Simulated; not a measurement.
## The 1T-PtS2 monolayer under a gate

Aim: charge, voltage and capacitance of the 1T-PtS2 monolayer in a field-effect set-up.

Method: plane-wave DFT, PBE-D3(BJ), built-in PAW, in the first sound run; inputs show where later runs differ.

**1. Starting point**

The cell holds 3 atoms: 2 S and 1 Pt. Its edges and angles: a = 3.570 Å, b = 3.570 Å, c = 35.014 Å, α = 90.0°, β = 90.0°, γ = 120.0°. Vacuum lies along c.

**2. Relaxation**

The starting cell is a guess, so the in-plane lattice and the atoms are relaxed first, with the slab cut off from its images along the normal.

Input file input.yaml:

```yaml
crystal:
  lattice:
    - [3.57, 0.0, 0.0]
    - [-1.785, 3.0917106915, 0.0]
    - [0.0, 0.0, 35.0140863942]
  atoms:
    - { symbol: S, position: [0.6666666667, 0.3333333333, 0.4712389127] }
    - { symbol: Pt, position: [0.0, 0.0, 0.5] }
    - { symbol: S, position: [0.3333333333, 0.6666666667, 0.5287610873] }
  periodic: [true, true, false]
kpoints:
  mp_grid: { grid: [12, 12, 1] }
hamiltonian:
  xc: pbe
  dispersion: d3bj
scf:
  occupations: { method: fermi_dirac, width: 0.05 }
  convergence: { dr2_threshold: 1.0e-09 }
relax:
  f_tol: 0.004
  max_steps: 90
  cell: {}
output:
  write_potential: true
  write_density: true
  volumetric_format: npy
```

Run with:

```
$ dft run input.yaml --threads 4 --pin off --max-ram 6144MiB --backend cpu --events-out ev --progress --plain --runs-dir out
```

Numbers of over 12 decimals in the logs are rounded to 6 here.

Output:

```text
Warning: relax.cell: scf.convergence.dr2_threshold = 1e-9 eV is looser than the 2.07845082414e-10 eV advised for a relaxation that steers and ends on the stress (1e-10 eV for each atom of the cell: 3, times the square of relax.cell.stress_2d_tol = 0.05 N/m over 12.0 Å (the atoms' height at the walk's start and 5 Å past either face), 4.162e-2 GPa, over a crystal's default 0.05). What an SCF threshold leaves in a stress goes as its square root, and in the free energy as the threshold itself, and one threshold admits the most on a small cell: [figures from the program's tests cut] Set scf.convergence.dr2_threshold to 2.07845082414e-10 eV or tighter. [rest of the remark cut]
Engine: dft, aarch64-unknown-linux-gnu
Pseudopotentials: kind: paw
Pseudopotential: S, paw, valence charge 6, recommended cutoff 420 eV (normal), S.paw
Pseudopotential: Pt, paw, valence charge 18, recommended cutoff 420 eV (normal), Pt.paw
Functional definition: PBE
  parameter kappa = 0.804
  parameter beta = 0.066725
  exchange = pbe_x(kappa = kappa, mu = beta*pi^2/3)
  correlation = pbe_c(beta = beta)
Crystal: 3 atoms, lattice volume = 386.465 Å³
Basis set: ecut = 420 eV, 7455 PW (Γ), exchange–correlation on 48×48×480 points (8 copies of the dense FFT grid, shifted against one another)
Bands: 19, of which v1, the nominal top of the filled ones, is band 15 counted from 1 (14 counted from 0)
Symmetry: 12 space group operations
Space group: P-3m1 (ITA 164), of the structure as read, at distance tolerance 7.3e-5 Å
k-points: 19 of 144
Non-local potential: S, projectors of the file, l = 0: 2, l = 1: 2, l = 2: 2
Non-local potential: Pt, projectors of the file, l = 0: 3, l = 1: 2, l = 2: 2, l = 3: 1
PAW form: soft (Blöchl's): semilocal exchange-correlation on the pseudo side does not see the compensation charge
PAW one-centre angular grid: S, 110 points (default); XC on 64 Gauss nodes
PAW one-centre angular grid: Pt, 590 points (default); XC on 64 Gauss nodes
Initial density: superposition of atomic densities (neutral atoms: chi_scale 0, normalization atom), corrected by the library's trained network
Initial wavefunctions: pseudopotential atomic-orbital guess
Functional: x = pbe(κ = 0.804, μ = 0.219515), c = pbe(β = 0.066725)
SCF iter   1: F=—  HF=-14328.419078 eV  |F-HF|=—  |Δ(HF+E_count)|=         —  Δρ=1.89e-3  dr2=2.84e-2  ethr=1.77e-3  ⟨swp⟩=16.3  Hψ=3699  notcnv=0
preconditioner: auto → Resta (q_TF=auto, 1.782 Å⁻¹)  ε∞=1.8  [insulator: Δε(μ)=1.451 eV  Ē_g=10.134 eV  σ=0.050 eV  W_gap=1.00  n_scr=18 (ndim 8)  ℏωp=8.9 eV  f_vac=0.828  D(μ)=0.00/eV (n_scr^D=0)  ε∞_Penn≈1.8  vacuum switching on, ρ_ref=7.4e-3 e/Å³]
SCF iter   2: F=—  HF=-14328.412389 eV  |F-HF|=—  |Δ(HF+E_count)|=   6.69e-3  Δρ=1.06e-3  dr2=4.64e-3  ethr=9.47e-5  ⟨swp⟩=3.7  Hψ=998  notcnv=0
SCF iter   3: F=—  HF=-14328.412133 eV  |F-HF|=—  |Δ(HF+E_count)|=   2.56e-4  Δρ=5.17e-4  dr2=1.34e-3  ethr=1.55e-5  ⟨swp⟩=3.4  Hψ=859  notcnv=0
SCF iter   4: F=—  HF=-14328.412050 eV  |F-HF|=—  |Δ(HF+E_count)|=   8.30e-5  Δρ=1.95e-4  dr2=1.10e-4  ethr=4.46e-6  ⟨swp⟩=2.8  Hψ=598  notcnv=0
SCF iter   5: F=—  HF=-14328.412103 eV  |F-HF|=—  |Δ(HF+E_count)|=   5.34e-5  Δρ=4.49e-5  dr2=9.52e-6  ethr=3.68e-7  ⟨swp⟩=2.5  Hψ=663  notcnv=0
SCF iter   6: F=—  HF=-14328.412165 eV  |F-HF|=—  |Δ(HF+E_count)|=   6.15e-5  Δρ=7.24e-6  dr2=1.46e-7  ethr=3.17e-8  ⟨swp⟩=3.2  Hψ=815  notcnv=0
SCF iter   7: F=—  HF=-14328.412227 eV  |F-HF|=—  |Δ(HF+E_count)|=   6.21e-5  Δρ=1.32e-6  dr2=6.85e-9  ethr=4.88e-10  ⟨swp⟩=3.6  Hψ=905  notcnv=0
SCF iter   8: F=-14328.412227 eV  HF=-14328.412227 eV  |F-HF|=9.55e-10  |Δ(HF+E_count)|=   1.54e-9  Δρ=3.73e-7  dr2=5.60e-10  ethr=3.33e-12  ⟨swp⟩=13.4  Hψ=3310  notcnv=0
SCF 1 converged in 8 iterations: F = -14328.412227 eV  dr2 = 5.60e-10
  greatest PAW one-centre occupation: 1.000 electrons in one spin orbital (limit 2), on the Pt atom at site 1 (counted from 0), in its partial waves of l = 0
relax step   1: F+E_penalty+E_count = -14328.41222700 eV  Δ(F+E_penalty+E_count) = +0.000e0 eV  max|allowed force component| = 3.086e0 eV/Å  Δτ_max = 0.0000 Å  P = +9.832 N/m  Ω = 386.465 Å³  fix = [c, alpha, beta]  reactions: c +0.000 N/m  (8 SCF iters, accepted)
Crystal: 3 atoms, lattice volume = 387.405 Å³
Initial density: handed on by an earlier stage of this run
Initial wavefunctions: those handed on with the density
iter 1 solved again at ethr=2.58e-4 eV; its pass at ethr=3.10e-3 eV (dr2=7.74e-2 eV) is discarded
SCF iter   1: F=—  HF=-14329.079298 eV  |F-HF|=—  |Δ(HF+E_count)|=         —  Δρ=6.55e-3  dr2=8.53e-2  ethr=2.58e-4  ⟨swp⟩=2.4  Hψ=3306  notcnv=0
preconditioner: auto → Resta (q_TF=auto, 1.781 Å⁻¹)  ε∞=1.9  [insulator: Δε(μ)=1.716 eV  Ē_g=9.332 eV  σ=0.050 eV  W_gap=1.00  n_scr=18 (ndim 8)  ℏωp=8.8 eV  f_vac=0.818  D(μ)=0.00/eV (n_scr^D=0)  ε∞_Penn≈1.9  vacuum switching on, ρ_ref=6.3e-3 e/Å³]
SCF iter   2: F=—  HF=-14329.067590 eV  |F-HF|=—  |Δ(HF+E_count)|=   1.17e-2  Δρ=3.72e-3  dr2=3.57e-2  ethr=2.58e-4  ⟨swp⟩=2.4  Hψ=638  notcnv=0
SCF iter   3: F=—  HF=-14329.066374 eV  |F-HF|=—  |Δ(HF+E_count)|=   1.22e-3  Δρ=2.04e-3  dr2=2.00e-2  ethr=1.19e-4  ⟨swp⟩=3.2  Hψ=868  notcnv=0
SCF iter   4: F=—  HF=-14329.063115 eV  |F-HF|=—  |Δ(HF+E_count)|=   3.26e-3  Δρ=3.54e-4  dr2=2.60e-4  ethr=6.65e-5  ⟨swp⟩=2.8  Hψ=663  notcnv=0
SCF iter   5: F=—  HF=-14329.063142 eV  |F-HF|=—  |Δ(HF+E_count)|=   2.65e-5  Δρ=5.73e-5  dr2=1.05e-5  ethr=8.66e-7  ⟨swp⟩=3.5  Hψ=876  notcnv=0
SCF iter   6: F=—  HF=-14329.063093 eV  |F-HF|=—  |Δ(HF+E_count)|=   4.86e-5  Δρ=1.95e-5  dr2=1.56e-6  ethr=3.49e-8  ⟨swp⟩=3.1  Hψ=822  notcnv=0
SCF iter   7: F=—  HF=-14329.063154 eV  |F-HF|=—  |Δ(HF+E_count)|=   6.11e-5  Δρ=7.08e-6  dr2=1.64e-7  ethr=5.22e-9  ⟨swp⟩=3.1  Hψ=740  notcnv=0
SCF iter   8: F=—  HF=-14329.063154 eV  |F-HF|=—  |Δ(HF+E_count)|=   6.39e-9  Δρ=1.68e-6  dr2=1.02e-8  ethr=5.46e-10  ⟨swp⟩=3.0  Hψ=829  notcnv=0
SCF iter   9: F=-14329.063154 eV  HF=-14329.063154 eV  |F-HF|=7.13e-10  |Δ(HF+E_count)|=   1.97e-9  Δρ=1.62e-7  dr2=7.00e-11  ethr=3.33e-12  ⟨swp⟩=10.5  Hψ=3415  notcnv=0
SCF 2 converged in 9 iterations: F = -14329.063154 eV  dr2 = 7.00e-11
relax step   2: F+E_penalty+E_count = -14329.06315431 eV  Δ(F+E_penalty+E_count) = -6.509e-1 eV  max|allowed force component| = 2.093e-1 eV/Å  Δτ_max = 0.1998 Å  P = -0.403 N/m  Ω = 387.405 Å³  energy of the carried Pulay correction = -3.281e-5 eV  fix = [c, alpha, beta]  reactions: c -0.000 N/m  (9 SCF iters, accepted)
Crystal: 3 atoms, lattice volume = 381.724 Å³
Basis set: ecut = 420 eV, 7383 PW (Γ), exchange–correlation on 48×48×480 points (8 copies of the dense FFT grid, shifted against one another)
iter 1 solved again at ethr=8.72e-6 eV; its pass at ethr=3.10e-3 eV (dr2=2.62e-3 eV) is discarded
SCF iter   1: F=—  HF=-14329.073370 eV  |F-HF|=—  |Δ(HF+E_count)|=         —  Δρ=1.22e-3  dr2=2.41e-3  ethr=8.72e-6  ⟨swp⟩=3.3  Hψ=3166  notcnv=0
preconditioner: auto → Resta (q_TF=auto, 1.786 Å⁻¹)  ε∞=1.9  [insulator: Δε(μ)=1.813 eV  Ē_g=9.295 eV  σ=0.050 eV  W_gap=1.00  n_scr=18 (ndim 8)  ℏωp=8.9 eV  f_vac=0.818  D(μ)=0.00/eV (n_scr^D=0)  ε∞_Penn≈1.9  vacuum switching on, ρ_ref=6.3e-3 e/Å³]
SCF iter   2: F=—  HF=-14329.073105 eV  |F-HF|=—  |Δ(HF+E_count)|=   2.65e-4  Δρ=5.97e-4  dr2=7.54e-4  ethr=8.02e-6  ⟨swp⟩=2.9  Hψ=601  notcnv=0
SCF iter   3: F=—  HF=-14329.073093 eV  |F-HF|=—  |Δ(HF+E_count)|=   1.24e-5  Δρ=3.71e-4  dr2=5.68e-4  ethr=2.51e-6  ⟨swp⟩=3.4  Hψ=748  notcnv=0
SCF iter   4: F=—  HF=-14329.073008 eV  |F-HF|=—  |Δ(HF+E_count)|=   8.47e-5  Δρ=4.51e-5  dr2=4.31e-6  ethr=1.89e-6  ⟨swp⟩=2.6  Hψ=544  notcnv=0
SCF iter   5: F=—  HF=-14329.072900 eV  |F-HF|=—  |Δ(HF+E_count)|=   1.08e-4  Δρ=1.82e-5  dr2=7.24e-7  ethr=1.44e-8  ⟨swp⟩=3.6  Hψ=871  notcnv=0
SCF iter   6: F=—  HF=-14329.072966 eV  |F-HF|=—  |Δ(HF+E_count)|=   6.57e-5  Δρ=2.43e-6  dr2=1.30e-8  ethr=2.41e-9  ⟨swp⟩=3.2  Hψ=816  notcnv=0
SCF iter   7: F=-14329.072966 eV  HF=-14329.072966 eV  |F-HF|=1.53e-9  |Δ(HF+E_count)|=   4.58e-9  Δρ=6.51e-7  dr2=8.71e-10  ethr=3.33e-12  ⟨swp⟩=10.5  Hψ=3488  notcnv=0
SCF 3 converged in 7 iterations: F = -14329.072966 eV  dr2 = 8.71e-10
relax step   3: F+E_penalty+E_count = -14329.07296562 eV  Δ(F+E_penalty+E_count) = -9.811e-3 eV  max|allowed force component| = 1.640e-2 eV/Å  Δτ_max = 0.0325 Å  P = -0.253 N/m  Ω = 381.724 Å³  energy of the carried Pulay correction = +1.667e-4 eV  fix = [c, alpha, beta]  reactions: c -0.000 N/m  (7 SCF iters, accepted)
[...]
relax step   4: F+E_penalty+E_count = -14329.07326970 eV  Δ(F+E_penalty+E_count) = -3.041e-4 eV  max|allowed force component| = 1.045e-2 eV/Å  Δτ_max = 0.0026 Å  P = -0.065 N/m  Ω = 380.555 Å³  energy of the carried Pulay correction = +2.082e-4 eV  fix = [c, alpha, beta]  reactions: c -0.000 N/m  (7 SCF iters, accepted)
[...]
relax step   5: F+E_penalty+E_count = -14329.07329384 eV  Δ(F+E_penalty+E_count) = -2.414e-5 eV  max|allowed force component| = 9.549e-4 eV/Å  Δτ_max = 0.0001 Å  P = -0.002 N/m  Ω = 380.316 Å³  energy of the carried Pulay correction = +2.166e-4 eV  fix = [c, alpha, beta]  reactions: c -0.000 N/m  (5 SCF iters, accepted)
Initial wavefunctions: pseudopotential atomic-orbital guess (no wavefunctions were taken with the density)
iter 1 solved again at ethr=3.76e-7 eV; its pass at ethr=3.10e-3 eV (dr2=1.13e-4 eV) is discarded
SCF iter   1: F=—  HF=-14329.073159 eV  |F-HF|=—  |Δ(HF+E_count)|=         —  Δρ=1.17e-5  dr2=8.77e-8  ethr=3.76e-7  ⟨swp⟩=5.2  Hψ=4907  notcnv=0
eigensolver tolerance schedule: the retry pair's looser diagonalisation over-reported the residual by 1285.99 of it (diagonalisation noise at 0.18 of the residual, at the tolerance the schedule requests for it); recorded, not acted on — ethr = c·dr2/N_el stays at c = 1.0e-1
preconditioner: auto → Resta (q_TF=auto, 1.787 Å⁻¹)  ε∞=1.9  [insulator: Δε(μ)=1.821 eV  Ē_g=9.309 eV  σ=0.050 eV  W_gap=1.00  n_scr=18 (ndim 8)  ℏωp=8.9 eV  f_vac=0.818  D(μ)=0.00/eV (n_scr^D=0)  ε∞_Penn≈1.9  vacuum switching on, ρ_ref=6.3e-3 e/Å³]
SCF iter   2: F=—  HF=-14329.073117 eV  |F-HF|=—  |Δ(HF+E_count)|=   4.15e-5  Δρ=6.24e-6  dr2=2.67e-8  ethr=2.92e-10  ⟨swp⟩=4.9  Hψ=1287  notcnv=0
SCF iter   3: F=—  HF=-14329.073117 eV  |F-HF|=—  |Δ(HF+E_count)|=   1.31e-8  Δρ=2.23e-6  dr2=2.33e-8  ethr=8.90e-11  ⟨swp⟩=3.2  Hψ=766  notcnv=0
SCF iter   4: F=-14329.073117 eV  HF=-14329.073117 eV  |F-HF|=1.42e-10  |Δ(HF+E_count)|=   2.82e-9  Δρ=4.98e-7  dr2=9.95e-10  ethr=3.33e-12  ⟨swp⟩=16.5  Hψ=3842  notcnv=0
SCF 6 converged in 4 iterations: F = -14329.073117 eV  dr2 = 9.95e-10
relax step   6: F+E_penalty+E_count = -14329.07311713 eV  Δ(F+E_penalty+E_count) = +1.767e-4 eV  max|allowed force component| = 8.706e-4 eV/Å  Δτ_max = 0.0000 Å  P = -0.006 N/m  Ω = 380.316 Å³  fix = [c, alpha, beta]  reactions: c -0.000 N/m  stress off target by 5.89e-3 N/m on what of the cell is left free  SCF on the basis re-selected at this cell (its energy is not comparable with the rows above)  (4 SCF iters)
basis re-selected at this cell: Δ(F+E_penalty+E_count) = +1.767e-4 eV, ΔP = -0.004 N/m vs the last step (what re-selecting the basis moved, of the pressure what is left beyond the Pulay correction that the steps carried, after the strain that the cell walked since its last selection, with what the two solves' SCF thresholds leave and, on support functions, any second-order correction that the steps lacked; it is no m [...]
WARN: The output density's exchange-correlation potential varies sharply where the density is thin. Do not read a vacuum level from v_tot or v_xc, or from such a field of the output density. On a cell that repeats whose density bears no net charge and no dipole along the vacuum's axis use v_es (v_loc + v_h of the components); under efield.dipole_correction with no amplitude use v_es + v_field, which holds any externa [...]
SCF converged after 4 iterations
Free energy (F): -14329.073117 eV
Harris-Foulkes:  -14329.073117 eV  (|F-HF|=1.42e-10)
Internal energy: -14329.073117 eV  (E = F + TS)
E sigma→0 (E₀):  -14329.073117 eV
Fermi energy:    -5.422140 eV
--- Per-component energies (eV) ---
  E_band       = -807.649038
  E_kinetic    = 849.612544
  E_local      = -60025.663704  (includes V_loc(G=0)·N_el)
  E_nonlocal   = 255.108550
  E_hartree    = 29444.043664
  E_xc         = -455.601466
  E_vxc        = -477.172144  (∫ρ·V_xc dr)
  E_paw        = -10653.848046  (= ΣΔE_a)
  E_vpaw       = -297.625565  (= ΣTr[D̂ρ^β])
  E_aug_tail   = 0.000193  (compensation charges beyond the density's cutoff)
  E_ewald      = 26258.102608
  E_disp       = -0.827460  (pairwise vdW)
  E_smearing   = -0.000000  (= −TS)
  E_closure    = -0.000000  (closes the sum)
  Σ components = -14329.073117   (vs F -14329.073117, Δ=0.00e0)
--- Forces (eV/Å), atoms counted from 1 ---
  atom   1  S      0.00000000     0.00000000     0.00087062
  atom   2  Pt     0.00000000     0.00000000     0.00000000
  atom   3  S     -0.00000000    -0.00000000    -0.00087062
  max |Σ_I F_I| component: 9.25e-18 eV/Å
--- 2D stress c σ (N/m, compression-positive) ---
       -0.005891       0.000000       0.000000
       -0.000000      -0.005891      -0.000000
        0.000000      -0.000000      -0.000000
  P = ½ c Tr σ = -0.0059 N/m
--- Band table (eV; the first three rows and the last of 19) ---
  k-point 0: bands = [... 11 lower, -7.1697, -7.0589, -6.5895, -6.5895, -3.1020, -3.1020, -0.9141, -0.5595]
  k-point 1: bands = [... 11 lower, -7.5520, -6.9240, -6.5454, -6.4271, -3.5302, -3.2197, -0.7090, -0.3866]
  k-point 2: bands = [... 11 lower, -8.0785, -6.6542, -6.5211, -6.3671, -4.2770, -3.4396, -0.2274, -0.0368]
  k-point 18: bands = [... 11 lower, -8.8121, -8.6468, -7.0441, -7.0441, -4.1717, -4.1717, 0.5279, 2.6075]
  the weakly bound empty levels are not read free of the cell's end (no_gap_told)
--- Relaxed structure (5 steps of the walk, 5 accepted, 1 SCFs on fresh bases) ---
  F+E_penalty+E_count = -14329.07311713 eV   max|allowed force component| = 8.706e-4 eV/Å   (the final SCF, on the basis selected at the relaxed cell)
  cell:  # Å, volume = 380.3160 Å³
    - [3.541487, 0.0, 0]
    - [-1.770743, 3.067017, 0]
    - [0, 0, 35.0140863942]
  atoms:
    - { symbol: S, position: [0.666667, 0.333333, 0.464533] }
    - { symbol: Pt, position: [0, 0, 0.5] }
    - { symbol: S, position: [0.333333, 0.666667, 0.535467] }
```

Run time: 13 s. Hardware: 4 threads of Arm Neoverse V1, shared host; peak memory 0.75 GiB; 51 s of CPU time.

Relaxation path:

```
step  energy less that of the first step (eV)  largest force component (eV/Å)  volume (Å³)
   1                                   0.0000                          3.0862       386.46
   2                                  -0.6509                          0.2093       387.40
   3                                  -0.6607                          0.0164       381.72
   4                                  -0.6610                          0.0104       380.56
   5                                  -0.6611                          0.0010       380.32
  6*                                  -0.6609                          0.0009       380.32
```

Relaxation steps marked * repeat the geometry before them on a plane-wave basis chosen anew for their cell, so energy and pressure can jump there.

The run keeps the 12 symmetry operations that it works with, so distortions that break them were not tested.

```
cell as run  before  after  change
      a (Å)   3.570  3.541  -0.8 %
      b (Å)   3.570  3.541  -0.8 %
```

The atoms that moved most (Å, along periodic axes as changes of fractional coordinates times the final cell, across vacuum about the mean position):

| atom | dx | dy | dz | length |
| --- | --- | --- | --- | --- |
| S1 | 0.000 | 0.000 | -0.235 | 0.235 |
| S3 | 0.000 | 0.000 | 0.235 | 0.235 |

Final coordinates:

```cif
data_structure
_symmetry_space_group_name_H-M 'P 1'
_symmetry_Int_Tables_number 1
_cell_length_a 3.5415
_cell_length_b 3.5415
_cell_length_c 35.0141
_cell_angle_alpha 90.000
_cell_angle_beta 90.000
_cell_angle_gamma 120.000
_cell_volume 380.32
loop_
_atom_site_label
_atom_site_type_symbol
_atom_site_fract_x
_atom_site_fract_y
_atom_site_fract_z
_atom_site_occupancy
S1 S 0.66667 0.33333 0.46453 1
Pt2 Pt 0.00000 0.00000 0.50000 1
S3 S 0.33333 0.66667 0.53547 1
```

The lattice constant a goes from 3.570 to 3.541 Å.

(Part 1 of 4 ends here.)

[Logs are printed without paths, hosts, clocks, repeated set-up lines and the standing remarks that a program may print on its own settings, such as how far it seeks lower states.]

[Hosts, paths, dates, database ids (printed as entryN), source tags and the programs' standing remarks are cut or masked in the printed files.]

[Maps of the electrostatic potential energy from the program leave out the sawtooth potential of an applied field or a dipole correction, so their vacuum need not be flat; planar profiles and work functions include it.]
